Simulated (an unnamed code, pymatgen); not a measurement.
## An unknown phase: cell and symmetry from its lines

A single-phase powder gives the lines below with neutrons of λ = 2.52 Å. It contains Re, P and N.

The pattern is calculated, not measured: kinematic powder neutron diffraction, constant wavelength, bound coherent scattering lengths of natural elements, Lorentz factor 1/(sin² θ cos θ), nuclear scattering alone (pymatgen; isotropic B of 0.89 Å² (Re), 1.41 Å² (P) and 1.95 Å² (N)). Listed are the 25 strongest lines between 10° and 90°, the first 20.

| 2θ (°) | I |
| --- | --- |
| 26.921 | 20.8 |
| 27.873 | 88.9 |
| 28.875 | 7.9 |
| 47.502 | 21.4 |
| 49.412 | 12.9 |
| 51.121 | 1.0 |
| 53.313 | 26.0 |
| 55.492 | 0.2 |
| 57.592 | 20.8 |
| 57.896 | 43.1 |
| 59.822 | 12.0 |
| 64.443 | 33.8 |
| 65.495 | 98.2 |
| 67.622 | 15.5 |
| 75.499 | 1.8 |
| 76.500 | 18.1 |
| 76.852 | 100.0 |
| 77.478 | 13.5 |
| 77.946 | 0.5 |
| 80.738 | 45.5 |

Find the lattice, the cell and the symmetry.

The lines index on monoclinic axes, where 1/d² = h²a*² + k²b*² + l²c*² + 2hl a*c* cos β*. Least squares over the listed lines gives a*² = 0.008532, b*² = 0.118248, c*² = 0.036538 and 2a*c* cos β* = 0.015756 Å⁻².

```
2θ (°)  1/d² obs     hkl  1/d² calc
26.921   0.03413     200    0.03413
27.873   0.03654     001    0.03654
28.875   0.03915  2 0 -1    0.03916
47.502   0.10218     201    0.10218
49.412   0.11004  4 0 -1    0.11003
51.121   0.11726  2 0 -2    0.11726
53.313   0.12678     110    0.12678
55.492   0.13652     400    0.13652
57.592   0.14615     002    0.14615
57.896   0.14756  1 1 -1    0.14756
59.822   0.15662  4 0 -2    0.15662
64.443   0.17907     111    0.17907
65.495   0.18431  3 1 -1    0.18431
67.622   0.19504     310    0.19504
75.499   0.23608     401    0.23608
76.500   0.24142  1 1 -2    0.24142
76.852   0.24330     202    0.24330
77.478   0.24666  3 1 -2    0.24666
77.946   0.24917  6 0 -1    0.24917
80.738   0.26425  6 0 -2    0.26425
```

Cell: a = 12.0966 Å, b = 2.9081 Å, c = 5.8456 Å, β = 116.50°; volume 184.0 Å³. Other choices of a and c in the same plane describe the same lattice.

All indices obey h+k=2n, so the lattice is C-centred (C). The space group sets no further condition on zones or rows. Absences alone leave C2, Cm and C2/m; intensities must choose among them.

The lines alone don't give the cell's content. In the model, 2 formula units of Re3P2N2 fill the cell, 13.1 Å³ a site, density 11.70 g/cm³.

Structure used (Re₃P₂N₂, C2/m (no. 12)):

| site | atom | x | y | z |
| --- | --- | --- | --- | --- |
| 2a | Re | 0 | 0 | 0 |
| 4i | Re | 0.7688 | 1/2 | 0.1989 |
| 4i | P | 0.8618 | 1/2 | 0.6663 |
| 4i | N | 0.6200 | 1/2 | 0.8385 |

The structure is made up (other elements in a known structure type) and was relaxed with DFT (PBEsol) in that symmetry; it need not be stable.

Wall times of the underlying runs (Re3P2N2), all on 4 threads of Arm Neoverse V2, shared host:

| program | run | level | atoms | k-mesh | cutoff | wall time |
| --- | --- | --- | --- | --- | --- | --- |
| pymatgen | neutron powder pattern | – | – | – | – | 1.3 s |
| unnamed code | cell relaxation | PBEsol | 7 | 10×10×5 | 420 eV | 80 s |

[Logs are printed without paths, hosts, clocks, repeated set-up lines and the standing remarks that a program may print on its own settings, such as how far it seeks lower states.]

[A formula made up here can match a known compound.]
